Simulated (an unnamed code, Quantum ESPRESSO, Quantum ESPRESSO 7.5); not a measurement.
## Hf(0001), 4 layers, one monolayer of F on fcc sites against a metal electrode

Aim: potential against charge for Hf(0001), 4 layers, one monolayer of F on fcc sites facing a metal electrode, and the capacitance that follows.

Method: plane-wave DFT, PBE, GBRV ultrasoft pseudopotentials (geometry by the unnamed code with PAW datasets; geometry under PBE), in Quantum ESPRESSO 7.5.

### 1. Starting point

The cell holds 5 atoms: 4 Hf and 1 F. Cell: a = 3.200 Å, b = 3.200 Å, c = 25.594 Å, α = 90.0°, β = 90.0°, γ = 60.0°. It derives from Hf. Vacuum lies along c.

This run has no spin polarisation although its electron count is odd. A spin-polarised state was not tried and may lie lower.

### 2. Relaxation with the unnamed code

A relaxation in the unnamed code fixes the structure of this slab for the runs on it.

input.yaml

```yaml
crystal:
  lattice:
    - [3.2, 0.0, 0.0]
    - [1.6, 2.7712812921, 0.0]
    - [0.0, 0.0, 25.5936]
  atoms:
    - { symbol: Hf, position: [0.6666666667, 0.6666666667, 0.3047636909] }
    - { symbol: Hf, position: [0.0, 0.0, 0.4036634159] }
    - { symbol: Hf, position: [0.6666666667, 0.6666666667, 0.5025631408] }
    - { symbol: Hf, position: [0.0, 0.0, 0.6014628657] }
    - { symbol: F, position: [0.3333333333, 0.3333333333, 0.6562904148] }
kpoints:
  mp_grid: { grid: [12, 12, 1] }
hamiltonian:
  xc: pbe
scf:
  occupations: { method: fermi_dirac, width: 0.1 }
  convergence: { dr2_threshold: 1.0e-08 }
efield:
  axis: 3
  dipole_correction: true
  ramp_position: 0.97
  ramp_width: 0.04
relax:
  f_tol: 0.01
  constraints: [{ sites: [0, 1] }]
output:
  write_potential: true
  write_density: true
  volumetric_format: npy
```

Command:

```sh
> dft run input.yaml --threads 4 --pin off --max-ram 8192MiB --backend cpu --events-out ev --progress --plain --runs-dir out
```

Numbers of over 12 decimals in the logs are rounded to 6 here.

The program printed:

```text
Engine: dft, aarch64-unknown-linux-gnu
Pseudopotentials: kind: paw
Pseudopotential: Hf, paw, valence charge 26, recommended cutoff 420 eV (normal), Hf.paw
Pseudopotential: F, paw, valence charge 7, recommended cutoff 420 eV (normal), F.paw
Functional definition: PBE
  parameter kappa = 0.804
  parameter beta = 0.066725
  exchange = pbe_x(kappa = kappa, mu = beta*pi^2/3)
  correlation = pbe_c(beta = beta)
Crystal: 5 atoms, lattice volume = 226.967 Å³
Basis set: ecut = 420 eV, 4501 PW (Γ), exchange–correlation on 48×48×360 points (8 copies of the dense FFT grid, shifted against one another)
Bands: 67, of which v1, the nominal top of the filled ones, is band 56 counted from 1 (55 counted from 0)
Symmetry: 6 space group operations
Space group: P3m1 (ITA 156), of the structure as read, at distance tolerance 6.1e-5 Å
k-points: 19 of 144 (time reversal used)
Non-local potential: Hf, projectors of the file, l = 0: 3, l = 1: 2, l = 2: 2, l = 3: 3
Non-local potential: F, projectors of the file, l = 0: 2, l = 1: 2, l = 2: 1
PAW form: soft (Blöchl's): semilocal exchange-correlation on the pseudo side does not see the compensation charge
PAW one-centre angular grid: Hf, 590 points (default); XC on 64 Gauss nodes
PAW one-centre angular grid: F, 110 points (default); XC on 64 Gauss nodes
Initial density: superposition of atomic densities (neutral atoms: chi_scale 0, normalization atom), corrected by the library's trained network
Initial wavefunctions: pseudopotential atomic-orbital guess
Functional: x = pbe(κ = 0.804, μ = 0.219515), c = pbe(β = 0.066725)
SCF iter   1: F=—  HF=-63694.382621 eV  |F-HF|=—  |Δ(HF+E_count)|=         —  Δρ=5.96e-3  dr2=1.58e0  ethr=1.77e-3  p=0.011 e·Å  D=8.83e-3 V/Å  ΔV_dip=-0.23 eV  dr2_dipole=1.97e-1  V_vac-E_F(+/−)=4.24/4.47 eV  ⟨swp⟩=5.5  Hψ=4180  notcnv=0  defer=6
efield: sawtooth ramp at fractional position 0.9700 (set: `efield.ramp_position`, or a place that a band, a saddle search or an elastic batch's reference lends), width 0.0400; the density the first Hamiltonian is built on has a dipole p = 0.011 e·Å; the dipole correction subtracts the counter field D = 8.83e-3 V/Å, which shifts the + side's vacuum level by -0.23 eV against the − side's; the planar-averaged density in the ramp window peaks in size at 5.5e-5 e/Å³
preconditioner: auto → LDOS  [metal: Δε(μ)=0.038 eV  Ē_g=17.278 eV  σ=0.100 eV  W_gap=0.09  n_scr=60 (ndim 8)  ℏωp=25.0 eV  f_vac=0.541  D(μ)=4.86/eV (n_scr^D=16)  β→1.0]
SCF iter   2: F=—  HF=-63694.338493 eV  |F-HF|=—  |Δ(HF+E_count)|=   4.41e-2  Δρ=2.08e-3  dr2=4.24e-2  ethr=1.43e-3  p=0.016 e·Å  D=1.29e-2 V/Å  ΔV_dip=-0.33 eV  dr2_dipole=1.32e-3  V_vac-E_F(+/−)=4.01/4.34 eV  ⟨swp⟩=2.1  Hψ=1643  notcnv=0  defer=15
SCF iter   3: F=—  HF=-63694.335703 eV  |F-HF|=—  |Δ(HF+E_count)|=   2.79e-3  Δρ=1.51e-3  dr2=1.78e-2  ethr=3.82e-5  p=0.002 e·Å  D=1.84e-3 V/Å  ΔV_dip=-0.05 eV  dr2_dipole=6.17e-4  V_vac-E_F(+/−)=4.33/4.38 eV  ⟨swp⟩=2.2  Hψ=2451  notcnv=0  defer=15
SCF iter   4: F=—  HF=-63694.333702 eV  |F-HF|=—  |Δ(HF+E_count)|=   2.00e-3  Δρ=4.08e-4  dr2=1.33e-3  ethr=1.60e-5  p=0.006 e·Å  D=4.48e-3 V/Å  ΔV_dip=-0.11 eV  dr2_dipole=1.37e-5  V_vac-E_F(+/−)=4.25/4.37 eV  ⟨swp⟩=2.0  Hψ=2136  notcnv=0  defer=14
SCF iter   5: F=—  HF=-63694.333702 eV  |F-HF|=—  |Δ(HF+E_count)|=   5.61e-7  Δρ=2.22e-4  dr2=8.46e-5  ethr=1.20e-6  p=0.007 e·Å  D=5.56e-3 V/Å  ΔV_dip=-0.14 eV  dr2_dipole=9.97e-7  V_vac-E_F(+/−)=4.22/4.37 eV  ⟨swp⟩=2.0  Hψ=2179  notcnv=0  defer=14
SCF iter   6: F=—  HF=-63694.333702 eV  |F-HF|=—  |Δ(HF+E_count)|=   2.37e-7  Δρ=6.46e-5  dr2=7.99e-6  ethr=7.62e-8  p=0.007 e·Å  D=5.73e-3 V/Å  ΔV_dip=-0.15 eV  dr2_dipole=1.07e-7  V_vac-E_F(+/−)=4.22/4.37 eV  ⟨swp⟩=3.0  Hψ=2300  notcnv=0  defer=14
SCF iter   7: F=—  HF=-63694.333573 eV  |F-HF|=—  |Δ(HF+E_count)|=   1.29e-4  Δρ=2.74e-5  dr2=1.55e-6  ethr=7.20e-9  p=0.007 e·Å  D=5.75e-3 V/Å  ΔV_dip=-0.15 eV  dr2_dipole=2.14e-7  V_vac-E_F(+/−)=4.22/4.37 eV  ⟨swp⟩=2.3  Hψ=2261  notcnv=0  defer=14
SCF iter   8: F=—  HF=-63694.333576 eV  |F-HF|=—  |Δ(HF+E_count)|=   3.27e-6  Δρ=1.08e-5  dr2=3.32e-7  ethr=1.40e-9  p=0.007 e·Å  D=5.78e-3 V/Å  ΔV_dip=-0.15 eV  dr2_dipole=1.59e-8  V_vac-E_F(+/−)=4.22/4.37 eV  ⟨swp⟩=2.2  Hψ=2326  notcnv=0  defer=14
SCF iter   9: F=—  HF=-63694.333577 eV  |F-HF|=—  |Δ(HF+E_count)|=   6.26e-7  Δρ=3.93e-6  dr2=4.43e-8  ethr=2.99e-10  p=0.007 e·Å  D=5.79e-3 V/Å  ΔV_dip=-0.15 eV  dr2_dipole=4.85e-11  V_vac-E_F(+/−)=4.22/4.37 eV  ⟨swp⟩=2.1  Hψ=2370  notcnv=0  defer=14
SCF iter  10: F=—  HF=-63694.333577 eV  |F-HF|=—  |Δ(HF+E_count)|=   1.43e-7  Δρ=1.57e-6  dr2=1.24e-8  ethr=9.01e-12  p=0.007 e·Å  D=5.80e-3 V/Å  ΔV_dip=-0.15 eV  dr2_dipole=1.43e-9  V_vac-E_F(+/−)=4.22/4.37 eV  ⟨swp⟩=9.9  Hψ=10003  notcnv=0
SCF iter  11: F=-63694.333577 eV  HF=-63694.333577 eV  |F-HF|=6.90e-9  |Δ(HF+E_count)|=   2.72e-8  Δρ=6.14e-7  dr2=3.65e-9  ethr=9.01e-12  p=0.007 e·Å  D=5.80e-3 V/Å  ΔV_dip=-0.15 eV  dr2_dipole=5.38e-10  V_vac-E_F(+/−)=4.22/4.37 eV  ⟨swp⟩=9.0  Hψ=8704  notcnv=0
SCF 1 converged in 11 iterations: F = -63694.333577 eV  dr2 = 3.65e-9
  greatest PAW one-centre occupation: 0.999 electrons in one spin orbital (limit 2), on the Hf atom at site 0 (counted from 0), in its partial waves of l = 0
relax step   1: F+E_penalty+E_count = -63694.33357694 eV  Δ(F+E_penalty+E_count) = +0.000e0 eV  max|allowed force component| = 8.753e-1 eV/Å  Δτ_max = 0.0000 Å  (11 SCF iters, accepted)
Initial density: handed on by an earlier stage of this run
Initial wavefunctions: those handed on with the density
iter 1 solved again at ethr=1.52e-3 eV; its pass at ethr=3.10e-3 eV (dr2=1.69e0 eV) is discarded
SCF iter   1: F=—  HF=-63694.460541 eV  |F-HF|=—  |Δ(HF+E_count)|=         —  Δρ=9.26e-3  dr2=1.71e0  ethr=1.52e-3  p=0.007 e·Å  D=5.80e-3 V/Å  ΔV_dip=-0.15 eV  dr2_dipole=1.19e-1  V_vac-E_F(+/−)=4.19/4.34 eV  ⟨swp⟩=1.1  Hψ=4219  notcnv=0  defer=9
efield: sawtooth ramp at fractional position 0.9700 (set: `efield.ramp_position`, or a place that a band, a saddle search or an elastic batch's reference lends), width 0.0400; the density the first Hamiltonian is built on has a dipole p = 0.007 e·Å; the dipole correction subtracts the counter field D = 5.80e-3 V/Å, which shifts the + side's vacuum level by -0.15 eV against the − side's; the planar-averaged density in the ramp window peaks in size at 1.1e-6 e/Å³
preconditioner: auto → LDOS  [metal: Δε(μ)=0.027 eV  Ē_g=17.302 eV  σ=0.100 eV  W_gap=0.07  n_scr=60 (ndim 8)  ℏωp=25.0 eV  f_vac=0.546  D(μ)=4.67/eV (n_scr^D=14)  β→1.0]
[...]
SCF iter   6: F=—  HF=-63694.401578 eV  |F-HF|=—  |Δ(HF+E_count)|=   4.11e-5  Δρ=5.10e-5  dr2=7.71e-6  ethr=1.69e-7  p=0.026 e·Å  D=2.05e-2 V/Å  ΔV_dip=-0.53 eV  dr2_dipole=7.32e-8  V_vac-E_F(+/−)=3.85/4.37 eV  ⟨swp⟩=2.0  Hψ=2266  notcnv=0  defer=14
SCF iter   7: F=—  HF=-63694.401483 eV  |F-HF|=—  |Δ(HF+E_count)|=   9.51e-5  Δρ=1.68e-5  dr2=6.93e-7  ethr=6.95e-9  p=0.026 e·Å  D=2.05e-2 V/Å  ΔV_dip=-0.52 eV  dr2_dipole=2.74e-8  V_vac-E_F(+/−)=3.85/4.37 eV  ⟨swp⟩=2.8  Hψ=2069  notcnv=0  defer=14
SCF iter   8: F=—  HF=-63694.401483 eV  |F-HF|=—  |Δ(HF+E_count)|=   6.73e-7  Δρ=8.36e-6  dr2=1.53e-7  ethr=6.24e-10  p=0.026 e·Å  D=2.05e-2 V/Å  ΔV_dip=-0.52 eV  dr2_dipole=1.16e-8  V_vac-E_F(+/−)=3.85/4.37 eV  ⟨swp⟩=2.0  Hψ=2199  notcnv=0  defer=14
SCF iter   9: F=—  HF=-63694.401483 eV  |F-HF|=—  |Δ(HF+E_count)|=   5.84e-8  Δρ=2.75e-6  dr2=2.72e-8  ethr=1.38e-10  p=0.026 e·Å  D=2.05e-2 V/Å  ΔV_dip=-0.52 eV  dr2_dipole=2.26e-9  V_vac-E_F(+/−)=3.85/4.37 eV  ⟨swp⟩=2.6  Hψ=2017  notcnv=0  defer=14
SCF iter  10: F=-63694.401483 eV  HF=-63694.401483 eV  |F-HF|=8.80e-10  |Δ(HF+E_count)|=   3.33e-8  Δρ=9.54e-7  dr2=8.22e-9  ethr=9.01e-12  p=0.026 e·Å  D=2.05e-2 V/Å  ΔV_dip=-0.52 eV  dr2_dipole=2.47e-9  V_vac-E_F(+/−)=3.85/4.37 eV  ⟨swp⟩=10.1  Hψ=9817  notcnv=0
SCF 3 converged in 10 iterations: F = -63694.401483 eV  dr2 = 8.22e-9
relax step   3: F+E_penalty+E_count = -63694.40148349 eV  Δ(F+E_penalty+E_count) = -6.791e-2 eV  max|allowed force component| = 1.846e-1 eV/Å  Δτ_max = 0.0954 Å  (10 SCF iters, accepted)
[...]
relax step   4: F+E_penalty+E_count = -63694.40351667 eV  Δ(F+E_penalty+E_count) = -2.033e-3 eV  max|allowed force component| = 2.727e-2 eV/Å  Δτ_max = 0.0222 Å  (8 SCF iters, accepted)
SCF iter   1: F=—  HF=-63694.403721 eV  |F-HF|=—  |Δ(HF+E_count)|=         —  Δρ=2.36e-4  dr2=5.33e-4  ethr=1.51e-5  p=0.025 e·Å  D=2.01e-2 V/Å  ΔV_dip=-0.51 eV  dr2_dipole=7.82e-5  V_vac-E_F(+/−)=3.86/4.37 eV  ⟨swp⟩=2.0  Hψ=1796  notcnv=0  defer=14
efield: sawtooth ramp at fractional position 0.9700 (set: `efield.ramp_position`, or a place that a band, a saddle search or an elastic batch's reference lends), width 0.0400; the density the first Hamiltonian is built on has a dipole p = 0.025 e·Å; the dipole correction subtracts the counter field D = 2.01e-2 V/Å, which shifts the + side's vacuum level by -0.51 eV against the − side's; the planar-averaged density in the ramp window peaks in size at 7.2e-7 e/Å³
preconditioner: auto → LDOS  [metal: Δε(μ)=0.027 eV  Ē_g=17.287 eV  σ=0.100 eV  W_gap=0.07  n_scr=60 (ndim 8)  ℏωp=25.0 eV  f_vac=0.543  D(μ)=4.78/eV (n_scr^D=14)  β→1.0]
SCF iter   2: F=—  HF=-63694.403702 eV  |F-HF|=—  |Δ(HF+E_count)|=   1.87e-5  Δρ=1.03e-4  dr2=8.51e-5  ethr=4.81e-7  p=0.025 e·Å  D=1.98e-2 V/Å  ΔV_dip=-0.51 eV  dr2_dipole=2.56e-8  V_vac-E_F(+/−)=3.87/4.37 eV  ⟨swp⟩=2.0  Hψ=1671  notcnv=0  defer=14
SCF iter   3: F=—  HF=-63694.403723 eV  |F-HF|=—  |Δ(HF+E_count)|=   2.11e-5  Δρ=5.15e-5  dr2=1.36e-5  ethr=7.67e-8  p=0.025 e·Å  D=2.03e-2 V/Å  ΔV_dip=-0.52 eV  dr2_dipole=1.58e-7  V_vac-E_F(+/−)=3.85/4.37 eV  ⟨swp⟩=2.0  Hψ=2244  notcnv=0  defer=14
SCF iter   4: F=—  HF=-63694.403728 eV  |F-HF|=—  |Δ(HF+E_count)|=   4.55e-6  Δρ=9.95e-6  dr2=5.49e-7  ethr=1.23e-8  p=0.025 e·Å  D=2.02e-2 V/Å  ΔV_dip=-0.52 eV  dr2_dipole=3.35e-8  V_vac-E_F(+/−)=3.86/4.37 eV  ⟨swp⟩=2.0  Hψ=2236  notcnv=0  defer=14
SCF iter   5: F=—  HF=-63694.403580 eV  |F-HF|=—  |Δ(HF+E_count)|=   1.48e-4  Δρ=7.14e-6  dr2=7.33e-8  ethr=4.95e-10  p=0.025 e·Å  D=2.02e-2 V/Å  ΔV_dip=-0.52 eV  dr2_dipole=1.29e-9  V_vac-E_F(+/−)=3.86/4.37 eV  ⟨swp⟩=3.0  Hψ=2094  notcnv=0  defer=14
SCF iter   6: F=—  HF=-63694.403580 eV  |F-HF|=—  |Δ(HF+E_count)|=   2.71e-8  Δρ=2.11e-6  dr2=1.08e-8  ethr=9.01e-12  p=0.025 e·Å  D=2.02e-2 V/Å  ΔV_dip=-0.52 eV  dr2_dipole=1.03e-9  V_vac-E_F(+/−)=3.86/4.37 eV  ⟨swp⟩=11.7  Hψ=10514  notcnv=0
SCF iter   7: F=-63694.403580 eV  HF=-63694.403580 eV  |F-HF|=4.40e-9  |Δ(HF+E_count)|=   1.51e-8  Δρ=5.43e-7  dr2=7.42e-10  ethr=9.01e-12  p=0.025 e·Å  D=2.02e-2 V/Å  ΔV_dip=-0.52 eV  dr2_dipole=2.56e-11  V_vac-E_F(+/−)=3.86/4.37 eV  ⟨swp⟩=9.8  Hψ=8899  notcnv=0
SCF 5 converged in 7 iterations: F = -63694.403580 eV  dr2 = 7.42e-10
relax step   5: F+E_penalty+E_count = -63694.40357979 eV  Δ(F+E_penalty+E_count) = -6.312e-5 eV  max|allowed force component| = 5.551e-4 eV/Å  Δτ_max = 0.0047 Å  (7 SCF iters, accepted)
NSCF: frozen V_eff on 19 k-points
the band table was solved once a step of the walk had ended and its energy, with any forces and stress, was formed, with the checks that follow a solve (5473 applications of the Hamiltonian). They found nothing against the state; the energy, forces and stress were not computed again (output.eigenvalues in the input reference)
WARN: The output density's exchange-correlation potential varies sharply where the density is thin. Do not read a vacuum level from v_tot or v_xc, or from such a field of the output density. On a cell that repeats whose density bears no net charge and no dipole along the vacuum's axis use v_es (v_loc + v_h of the components); under efield.dipole_correction with no amplitude use v_es + v_field, which holds any externa [...]
SCF converged after 7 iterations
Free energy (F): -63694.403580 eV
Harris-Foulkes:  -63694.403580 eV  (|F-HF|=4.40e-9)
Internal energy: -63694.249946 eV  (E = F + TS)
E sigma→0 (E₀):  -63694.326763 eV
Entropy (-TS):   -0.153633 eV (-30.727 meV/atom)
Fermi energy:    5.880431 eV
Dipole field:    D = 0.020161 V/Å  (p = 0.025288 e·Å, saw-weighted, corrected)
Work function:   Φ+ = 3.8574 eV   Φ− = 4.3734 eV
Levels:          The Fermi level and band energies are counted from a zero that moves with the ramp; work functions are not
--- Per-component energies (eV) ---
  E_band       = -1382.831119
  E_kinetic    = 1898.070636
  E_local      = -206790.016131  (includes V_loc(G=0)·N_el)
  E_nonlocal   = -4904.490216
  E_hartree    = 101975.460265
  E_xc         = -1277.895835
  E_vxc        = -1163.922454  (∫ρ·V_xc dr)
  E_paw        = -27910.139096  (= ΣΔE_a)
  E_vpaw       = 5625.279023  (= ΣTr[D̂ρ^β])
  E_aug_tail   = 0.002064  (compensation charges beyond the density's cutoff)
  E_efield     = 0.000255  (sawtooth field / dipole correction)
  E_vefield    = 1.328808  (∫n·V_field dr)
  E_ewald      = 73314.758112
  E_smearing   = -0.153633  (= −TS)
  E_closure    = -0.000000  (closes the sum)
  Σ components = -63694.403580   (vs F -63694.403580, Δ=0.00e0)
--- Forces (eV/Å), atoms counted from 1 ---
  atom   1  Hf    -0.00000000     0.00000000     0.64291588
  atom   2  Hf    -0.00000000    -0.00000000    -0.64331306
  atom   3  Hf     0.00000000     0.00000000    -0.00000503
  atom   4  Hf     0.00000000    -0.00000000    -0.00015047
  atom   5  F     -0.00000000     0.00000000     0.00055505
  max |Σ_I F_I| component: 2.38e-6 eV/Å
--- Band table (eV; the first three rows and the last of 19) ---
  k-point 0: bands = [... 52 lower, 5.7127, 6.0974, 6.5673, 6.9151, 6.9151, 7.0712, 7.0712, 7.2029, ... 7 higher]
  k-point 1: bands = [... 52 lower, 5.6035, 5.9697, 6.4415, 6.6685, 6.7777, 7.0498, 7.2111, 7.2522, ... 7 higher]
  k-point 2: bands = [... 52 lower, 5.2289, 5.6551, 5.9319, 6.2202, 6.5418, 6.9370, 7.2815, 7.3742, ... 7 higher]
  k-point 18: bands = [... 52 lower, 4.5981, 4.8380, 4.9116, 5.7307, 5.8425, 6.0486, 6.2938, 7.5371, ... 7 higher]
--- Relaxed structure (5 steps of the walk, 4 accepted, 0 SCFs on fresh bases) ---
  F+E_penalty+E_count = -63694.40357979 eV   max|allowed force component| = 5.551e-4 eV/Å
  atoms:
    - { symbol: Hf, position: [0.666667, 0.666667, 0.3047636909] }
    - { symbol: Hf, position: [-1.8503717077624465e-17, -1.850371707762447e-17, 0.403663] }
    - { symbol: Hf, position: [0.666667, 0.666667, 0.507169] }
    - { symbol: Hf, position: [-1.850371707762447e-17, -1.8503717077624456e-17, 0.601269] }
    - { symbol: F, position: [0.333333, 0.333333, 0.653890] }
```

The job ended after 41 s (4 threads of Arm Neoverse V1, shared host; peak memory 0.72 GiB).

Step by step:

| step | energy less that of the first step (eV) | largest force component (eV/Å) |
| --- | --- | --- |
| 1 | 0.0000 | 0.8753 |
| 2 | 0.0078 | 1.2675 |
| 3 | -0.0679 | 0.1846 |
| 4 | -0.0699 | 0.0273 |
| 5 | -0.0700 | 0.0006 |

Relaxation step 2 was tried and not accepted.

The atoms that moved most (Å):

| atom | dx | dy | dz | length |
| --- | --- | --- | --- | --- |
| Hf3 | 0.000 | 0.000 | 0.118 | 0.118 |
| F5 | 0.000 | 0.000 | -0.061 | 0.061 |

The relaxation lowers the energy by 14 meV an atom. Held were the atoms numbered 1 and 2; the forces quoted are those on the free ones.

Numbers from this step:

```
free energy                     : -63694.4036 eV
energy at zero smearing         : -63694.3268 eV
smearing term TS                : 0.1536 eV
Fermi energy                    : 5.880 eV
symmetry operations             : 6
work function of the upper face : 3.857 eV
work function of the lower face : 4.373 eV
dipole along the normal         : 0.02529 e·Å
```

(Part 1 of 5 ends here.)

[Logs are printed without paths, hosts, clocks, repeated set-up lines and the standing remarks that a program may print on its own settings, such as how far it seeks lower states.]

[Hosts, paths, dates, database ids (printed as entryN), source tags and the programs' standing remarks are cut or masked in the printed files.]

[Maps of the electrostatic potential energy from the unnamed code leave out the sawtooth potential of an applied field or a dipole correction, so their vacuum need not be flat; planar profiles and work functions include it.]
